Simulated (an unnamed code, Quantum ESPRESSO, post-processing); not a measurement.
# Gate doping of puckered SnSe, 1 layer, part 4 of 7

Aim: where the induced charge goes and how the bands change when puckered SnSe, 1 layer is doped by a gate.

Quantum ESPRESSO 7.5; plane-wave DFT, PBE, GBRV ultrasoft pseudopotentials; geometry by the unnamed code with PAW datasets.

So far. Step 3 (Self-consistent run: neutral sheet, no gate): The run needed 19 iterations to bring the estimated error under 1e-07 Ry. Step 6 (Band structure: neutral sheet, no gate): Along this path the valence top lies near X and the conduction bottom near Y.

### 7. Ground state: charge -0.0755 e against a gate

gate = .true. adds a charged plate at zgate that balances tot_charge; a barrier (block_1 to block_2, block_height) keeps the electrons off it, and dipfield leaves the far side free of field. Negative tot_charge adds electrons. The total energies that the log prints beside a gate are not used here.

Contents of g1.in:

```
&control
  prefix = 'g1'
  outdir = './out'
  pseudo_dir = './pseudo'
  calculation = 'scf'
  tprnfor = .true.
  tefield = .true.
  dipfield = .true.
  gate = .true.
/
&system
  ibrav = 0
  nat = 4
  ntyp = 2
  ecutwfc = 40
  ecutrho = 200
  occupations = 'smearing'
  smearing = 'fd'
  degauss = 0.004
  edir = 3
  emaxpos = 0.221931
  eopreg = 0.01
  eamp = 0.0
  zgate = 0.233931
  block = .true.
  block_1 = 0.153265
  block_2 = 0.314597
  block_height = 2.0
  tot_charge = -0.0755
  nbnd = 26
/
&electrons
  conv_thr = 1e-07
  mixing_beta = 0.4
  electron_maxstep = 120
  mixing_mode = 'local-TF'
  startingpot = 'file'
/
ATOMIC_SPECIES
  Sn  118.7100  sn_pbe_v1.4.uspp.F.UPF
  Se  78.9710  se_pbe_v1.uspp.F.UPF
CELL_PARAMETERS angstrom
  4.42130445815727 0.00000000000000 0.00000000000000
  0.00000000000000 4.28063122222374 0.00000000000000
  0.00000000000000 0.00000000000000 24.79360000000000
ATOMIC_POSITIONS crystal
  Sn  0.028900785717 0.000000000000 0.444341746943
  Se  0.471098515365 0.500000000000 0.446252065996
  Se  0.971099420658 0.000000000000 0.553748175253
  Sn  0.528901278259 0.500000000000 0.555658011808
K_POINTS automatic
  8 8 1 0 0 0
```

Run with:

```bash
cp -r out/g0.save out/g1.save
OMP_NUM_THREADS=1 mpirun -n 4 pw.x -nk 4 -in g1.in > g1.out
```

Output:

```text
[banner, memory and clock lines left out]
Program PWSCF v.7.5 starts
[citation notice left out]

[...]
Message from routine setup:
[...]
bravais-lattice index     =            0
     lattice parameter (alat)  =       8.3551  a.u.
     unit-cell volume          =    3166.6089 (a.u.)^3
     number of atoms/cell      =            4
     number of atomic types    =            2
     number of electrons       =        40.08
     number of Kohn-Sham states=           26
     kinetic-energy cutoff     =      40.0000  Ry
     charge density cutoff     =     200.0000  Ry
     scf convergence threshold =      1.0E-07
     mixing beta               =       0.4000
     number of iterations used =            8  local-TF  mixing
     Exchange-correlation= SLA  PW   PBE  PBE
                           (   1   4   3   4   0   0   0)

[...]
PseudoPot. # 1 for Sn read from file:
     ./pseudo/sn_pbe_v1.4.uspp.F.UPF
     Pseudo is Ultrasoft + core correction, Zval = 14.0
     Generated by new atomic code, or converted to UPF format
     Using radial grid of  891 points,  6 beta functions with:
                l(1) =   0
                l(2) =   0
                l(3) =   1
                l(4) =   1
                l(5) =   2
                l(6) =   2
     Q(r) pseudized with  8 coefficients,  rinner =    1.350   1.350   1.350
                                                       1.350   1.350

     PseudoPot. # 2 for Se read from file:
     ./pseudo/se_pbe_v1.uspp.F.UPF
     Pseudo is Ultrasoft + core correction, Zval =  6.0
     Generated by new atomic code, or converted to UPF format
     Using radial grid of  877 points,  6 beta functions with:
                l(1) =   0
                l(2) =   0
                l(3) =   1
                l(4) =   1
                l(5) =   2
                l(6) =   2
     Q(r) pseudized with  8 coefficients,  rinner =    1.300   1.300   1.300
                                                       1.300   1.300

     atomic species   valence    mass     pseudopotential
     Sn               14.00   118.71000     Sn( 1.00)
     Se                6.00    78.97100     Se( 1.00)

      2 Sym. Ops. (no inversion) found ( 2 have fractional translation)

                                    s                        frac. trans.

      isym =  1     identity

 cryst.   s( 1) = (     1          0          0      )
                  (     0          1          0      )
                  (     0          0          1      )

 cart.    s( 1) = (  1.0000000  0.0000000  0.0000000 )
                  (  0.0000000  1.0000000  0.0000000 )
                  (  0.0000000  0.0000000  1.0000000 )

      isym =  2     inv. 180 deg rotation - cart. axis [0,1,0]

 cryst.   s( 2) = (     1          0          0      )
                  (     0         -1          0      )
                  (     0          0          1      )

 cart.    s( 2) = (  1.0000000  0.0000000  0.0000000 )
                  (  0.0000000 -1.0000000  0.0000000 )
                  (  0.0000000  0.0000000  1.0000000 )

[...]
number of k points=    25  Fermi-Dirac smearing, width (Ry)=  0.0040
[...]
Dense  grid:   151183 G-vectors     FFT dimensions: (  40,  40, 216)

     Smooth grid:   108313 G-vectors     FFT dimensions: (  36,  36, 192)

     Adding charged plate to compensate the charge of the system - add_gatefield
     see PRB 89, 245406 (2014), works only for 2D systems perpendicular to z
                                i.e. 3rd lattice vector is (0,0,c)

        prefactor of the potential in [Ha a.u.]:    -0.007019
               position of the gate within cell:     0.23393
         ion-gate + gate-gate contribution to the total energy:    -5.049337
                         gate-gate contribution:     0.004138

        Adding potential to prevent charge spilling into region of the gate
        Potential is linearly increased and decreased within the first/last eopreg of block_size
        block_size =  0.16133 in units of unit cell length
        block_height =  2.00000 in Ry

     The initial density is read from file :
     ./out/g1.save/charge-density

     starting charge      40.0000, renormalised to      40.0755

     negative rho (up, down):  6.210E-04 0.000E+00

     Adding external electric field

     Computed dipole along edir(3) :
        Elec. dipole         -1.6909 Ry au,         -4.2979 Debye
        Ion. dipole          -1.6947 Ry au,         -4.3074 Debye
        Dipole               -0.9412 Ry au,         -2.3922 Debye
        Dipole field         -0.0037 Ry au,

        Potential amp.        0.3465 Ry
        Total length         46.3846 bohr

     Starting wfcs are   26 randomized atomic wfcs

     Self-consistent Calculation

     iteration #  1     ecut=    40.00 Ry     beta= 0.40
     Davidson diagonalization with overlap

[...]
------------------
     c_bands:  1 eigenvalues not converged
     c_bands:  2 eigenvalues not converged
     c_bands:  1 eigenvalues not converged
     c_bands:  2 eigenvalues not converged
     ethr =  1.00E-05,  avg # of iterations = 17.0

[...]
total energy              =    -410.18694687 Ry
     estimated scf accuracy    <       0.00019370 Ry

[...]
iteration # 11     ecut=    40.00 Ry     beta= 0.40
[...]
[...]
------------------
[...]
negative rho (up, down):  1.008E-03 0.000E+00

[...]
Dipole               -0.5699 Ry au,         -1.4485 Debye
[...]
total energy              =    -410.18671627 Ry
     estimated scf accuracy    <       0.00001436 Ry

     iteration # 12     ecut=    40.00 Ry     beta= 0.40
[...]
[...]
------------------
[...]
negative rho (up, down):  9.329E-04 0.000E+00

[...]
Dipole               -0.5704 Ry au,         -1.4499 Debye
[...]
total energy              =    -410.18671662 Ry
     estimated scf accuracy    <       0.00000117 Ry

     iteration # 13     ecut=    40.00 Ry     beta= 0.40
[...]
[...]
------------------
[...]
negative rho (up, down):  6.870E-04 0.000E+00

[...]
Dipole               -0.5717 Ry au,         -1.4530 Debye
[...]
total energy              =    -410.18671540 Ry
     estimated scf accuracy    <       0.00000081 Ry

     iteration # 14     ecut=    40.00 Ry     beta= 0.40
[...]
[...]
------------------
[...]
negative rho (up, down):  6.798E-04 0.000E+00

[...]
Dipole               -0.5720 Ry au,         -1.4538 Debye
[...]
End of self-consistent calculation

          k = 0.0000 0.0000 0.0000 ( 13571 PWs)   bands (ev):

   -22.6059 -22.5989 -22.5905 -22.5697 -22.5651 -22.5596 -22.5593 -22.5541
   -22.5314 -22.5291 -14.6515 -13.6394  -7.6279  -6.6051  -4.8290  -4.4119
    -4.3290  -3.1703  -3.1571  -1.9630   0.1370   1.9069   2.4574   2.6717
     2.8613   3.0734

     occupation numbers
     1.0000   1.0000   1.0000   1.0000   1.0000   1.0000   1.0000   1.0000
     1.0000   1.0000   1.0000   1.0000   1.0000   1.0000   1.0000   1.0000
     1.0000   1.0000   1.0000   1.0000   0.0012   0.0000   0.0000   0.0000
     0.0000   0.0000

          k = 0.0000 0.1291 0.0000 ( 13549 PWs)   bands (ev):

   -22.6043 -22.6000 -22.5894 -22.5684 -22.5663 -22.5605 -22.5581 -22.5541
   -22.5322 -22.5289 -14.5829 -13.6264  -7.8321  -6.8623  -4.8078  -4.3425
    -4.1431  -3.1589  -2.8164  -2.0134   0.1852   1.9354   2.1373   2.2002
     2.7976   3.2004

     occupation numbers
     1.0000   1.0000   1.0000   1.0000   1.0000   1.0000   1.0000   1.0000
     1.0000   1.0000   1.0000   1.0000   1.0000   1.0000   1.0000   1.0000
     1.0000   1.0000   1.0000   1.0000   0.0005   0.0000   0.0000   0.0000
     0.0000   0.0000

[...]
the Fermi energy is    -0.2307 ev

!    total energy              =    -410.18671550 Ry
     estimated scf accuracy    <       0.00000005 Ry
     smearing contrib. (-TS)   =      -0.00042913 Ry
     internal energy E=F+TS    =    -410.18628637 Ry

     The total energy is F=E-TS. E is the sum of the following terms:
     one-electron contribution =   -1612.69648204 Ry
     hartree contribution      =     818.58751411 Ry
     xc contribution           =    -145.29522113 Ry
     ewald contribution        =     534.26594129 Ry
     electric field correction =       0.00129820 Ry
     gate field correction     =      -5.04933681 Ry

     convergence has been achieved in  14 iterations

     negative rho (up, down):  6.798E-04 0.000E+00

     Forces acting on atoms (cartesian axes, Ry/au):

     atom    1 type  1   force =    -0.00128806    0.00000000    0.00550822
     atom    2 type  2   force =     0.00091469    0.00000000   -0.00227325
     atom    3 type  2   force =     0.00155184    0.00000000   -0.00419542
     atom    4 type  1   force =    -0.00117847    0.00000000    0.00096046
     The non-local contrib.  to forces
     atom    1 type  1   force =     0.19463661    0.00000000    0.45823311
     atom    2 type  2   force =    -0.05585290    0.00000000    0.17769844
     atom    3 type  2   force =    -0.05670326    0.00000000   -0.19871029
     atom    4 type  1   force =     0.19888207    0.00000000   -0.44321076
     The ionic contribution  to forces
     atom    1 type  1   force =    -0.94108306   -0.00000000  -40.21164748
     atom    2 type  2   force =     0.94107429    0.00000000  -18.07974338
     atom    3 type  2   force =     0.94107690   -0.00000000   18.07980277
     atom    4 type  1   force =    -0.94106813    0.00000000   40.21158809
     The local contribution  to forces
     atom    1 type  1   force =     0.74613323    0.00000000   39.58496797
     atom    2 type  2   force =    -0.89030394   -0.00000000   17.84424620
     atom    3 type  2   force =    -0.88891203   -0.00000000  -17.96502486
     atom    4 type  1   force =     0.74207314   -0.00000000  -39.90310130
     The core correction contribution to forces
     atom    1 type  1   force =    -0.00094298    0.00000000   -0.00339850
     atom    2 type  2   force =     0.00602842    0.00000000   -0.02006828
     atom    3 type  2   force =     0.00612078    0.00000000    0.02251085
     atom    4 type  1   force =    -0.00100541   -0.00000000    0.00267344
     The Hubbard contrib.    to forces
     atom    1 type  1   force =     0.00000000    0.00000000    0.00000000
     atom    2 type  2   force =     0.00000000    0.00000000    0.00000000
     atom    3 type  2   force =     0.00000000    0.00000000    0.00000000
     atom    4 type  1   force =     0.00000000    0.00000000    0.00000000
     The SCF correction term to forces
     atom    1 type  1   force =    -0.00001365    0.00000000    0.00021980
     atom    2 type  2   force =    -0.00001298   -0.00000000    0.00014167
     atom    3 type  2   force =    -0.00001233    0.00000000   -0.00011780
     atom    4 type  1   force =    -0.00004194   -0.00000002   -0.00036837

     Gate contribution to forces:
     atom    1 type  1   force =     0.00000000    0.00000000    0.11382596
     atom    2 type  2   force =     0.00000000    0.00000000    0.04846075
     atom    3 type  2   force =     0.00000000    0.00000000    0.03035257
     atom    4 type  1   force =     0.00000000    0.00000000    0.07007198

     Total force =     0.007767     Total SCF correction =     0.000469

[...]
```

Numbers from this step:

- Fermi energy: -0.2307 eV

The run needed 14 iterations to bring the estimated error under 1e-07 Ry.

### 8. Density by pp.x

Contents of g1.rho.in:

```
&inputpp
  prefix = 'g1'
  outdir = './out'
  filplot = 'g1.rho.dat'
  plot_num = 0
/
```

Run with:

```bash
OMP_NUM_THREADS=1 mpirun -n 4 pp.x -in g1.rho.in > g1.rho.out
```

Numbers from this step:

| Quantity | Value |
| --- | --- |
| electrons by integration | 40.08 e |

The density integrates to 40.076 electrons, as the 40.08 of the input ask.

### 9. Potential by pp.x

The potential should show the barrier, the kink at the plate, the step of the dipole correction and a flat far side.

Contents of g1.pot.in:

```
&inputpp
  prefix = 'g1'
  outdir = './out'
  filplot = 'g1.pot.dat'
  plot_num = 11
/
```

Run with:

```bash
OMP_NUM_THREADS=1 mpirun -n 4 pp.x -in g1.pot.in > g1.pot.out
```

Output:

```text
[banner, memory and clock lines left out]
Program POST-PROC v.7.5 starts
[citation notice left out]

[...]
./out/g1.save/

[...]
negative rho (up, down):  6.798E-04 0.000E+00

     Adding external electric field

     Computed dipole along edir(3) :
        Dipole               -0.5720 Ry au,         -1.4538 Debye
        Dipole field         -0.0023 Ry au,

        Potential amp.        0.2106 Ry
        Total length         46.3846 bohr

     Calling punch_plot, plot_num =  11

     Adding external electric field

     Computed dipole along edir(3) :
        Dipole               -0.5720 Ry au,         -1.4538 Debye
        Dipole field         -0.0023 Ry au,

        Potential amp.        0.2106 Ry
        Total length         46.3846 bohr

     Writing data to file  g1.pot.dat
     Message from routine chdens:
     namelist plot not found or invalid, exiting
```

Electrostatic potential energy of an electron, with the sawtooth; zero at the Fermi level. Potential energy, planar mean against z:

z (Å), potential energy, planar mean (eV) and a bar from the least value:
```
        0        3.3 #############
        1        3.3 #############
        2        3.3 #############
        3        3.3 #############
        4       25.2 ###########################
        5       30.5 ##############################
        6       27.7 ############################
        7       28.5 #############################
        8        2.0 ############
        9        2.5 ############
       10        0.2 ###########
       11      -16.9 
       12       -0.9 ##########
       13       -3.9 ########
       14      -14.6 #
       15        1.6 ############
       16        3.2 #############
       17        3.3 #############
       18        3.3 #############
       19        3.3 #############
       20        3.3 #############
       21        3.3 #############
       22        3.3 #############
       23        3.3 #############
       24        3.3 #############
```

### 10. Induced charge

The planar mean oscillates, so the rows of the table below give means over windows of 1 Å about each position, cut where the curve ends. Its maxima inside the range that stand out by 2 % of the span (Å: e/Å³): 9.9: 0.00292, 11.7: 1.4e-4, 13.8: 5.7e-4. Its minima: 7.6: -7.6e-5, 11.1: -5.8e-5, 12.7: -2.2e-4, 14.8: -2.6e-4.

Planar mean against z; means over each step:

```tsv
z (Å)	planar mean (e/Å³)
5	-1.4e-7
6	-2.2e-6
7	-3.0e-5
8	4.0e-5
9	0.00115
10	0.00244
11	2.9e-4
12	5.0e-5
13	-4.8e-5
14	3.3e-4
15	-1.9e-4
16	-3.6e-5
17	-2.2e-6
18	-5.2e-8
```

Table of running integral, electrons below z by z:

z (Å), running integral, electrons below z (e/Å²) and a bar from the least value:
```
        5    0.00000 
        6    0.00000 
        7   -0.00001 
        8   -0.00006 
        9    0.00039 ###
       10    0.00268 ###################
       11    0.00388 ############################
       12    0.00396 #############################
       13    0.00383 ############################
       14    0.00416 ##############################
       15    0.00409 ##############################
       16    0.00400 #############################
       17    0.00399 #############################
       18    0.00399 #############################
       19    0.00399 #############################
       20    0.00399 #############################
       21    0.00399 #############################
       22    0.00399 #############################
       23    0.00399 #############################
       24    0.00399 #############################
```

(Part 4 of 7 ends here.)

[Logs are printed without paths, hosts, clocks, repeated set-up lines and the standing remarks that a program may print on its own settings, such as how far it seeks lower states.]

[Hosts, paths, dates, database ids (printed as entryN), source tags and the programs' standing remarks are cut or masked in the printed files.]

[Maps of the electrostatic potential energy from the unnamed code leave out the sawtooth potential of an applied field or a dipole correction, so their vacuum need not be flat; planar profiles and work functions include it.]
